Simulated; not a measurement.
# Calculated records

```json
{"subject": "BeInH3 (model cell, started as cubic perovskite with Be in the octahedra): from the cell to its phonons", "lattice_ang": [[3.5304, 0.0, -0.0], [0.0, 3.5304, -0.0], [0.0, -0.0, 3.5304]], "atoms": [["In", 0.0, 0.0, 1.0], ["Be", 0.5, 0.5, 0.5], ["H", 0.5, 0.5, 0.0], ["H", 0.5, 0.0, 0.5], ["H", 1.0, 0.5, 0.5]], "method": "DFT LDA, scalar-relativistic, plane waves, PAW; PAW set soft_1", "program": "unnamed code", "settings_of_one_run": "cutoff 420 eV, 12×12×12 k-mesh, 4×4×4 q-mesh, Methfessel-Paxton occupations, smearing width 0.2 eV, PAW set soft 1", "cost": "2 runs, 7.8 min in all on 4 threads of Arm Neoverse V1, shared host (the runs of this entry)", "notes": "The structure was built from a prototype and need not be the compound’s stable phase. The program’s warnings: vibrations at or below zero. With no gap, or one that is small against the smearing, the frequencies hang on the k mesh and the smearing, most of all near Kohn anomalies. The PAW files were made for PBE and serve the other functionals too. The starting cell was built on a prototype and not taken from a measurement, so the phase need not exist. These are harmonic frequencies at zero temperature: anharmonic shifts, linewidths and thermal expansion are left out.", "results": {"space_group_within_0p01_a": "Pm-3m", "volume_per_atom": "8.80 Å³", "electronic_character": "no gap on this mesh", "highest_optical_mode_at_the_zone_centre_no_lo_to_term": "860 cm⁻¹", "lowest_optical_zone_centre_mode": "-599 cm⁻¹", "lowest_mode_on_the_q_mesh_acoustic_modes_at_gamma_apart": "-697 cm⁻¹", "highest_frequency_on_the_path_or_at_a_solved_wavevector": "994 cm⁻¹", "imaginary_modes_on_the_4x4x4_q_mesh": "yes"}}
```

[Logs are printed without paths, hosts, clocks, repeated set-up lines and the standing remarks that a program may print on its own settings, such as how far it seeks lower states.]

[Hosts, paths, dates, database ids (printed as entryN), source tags and the programs' standing remarks are cut or masked in the printed files.]
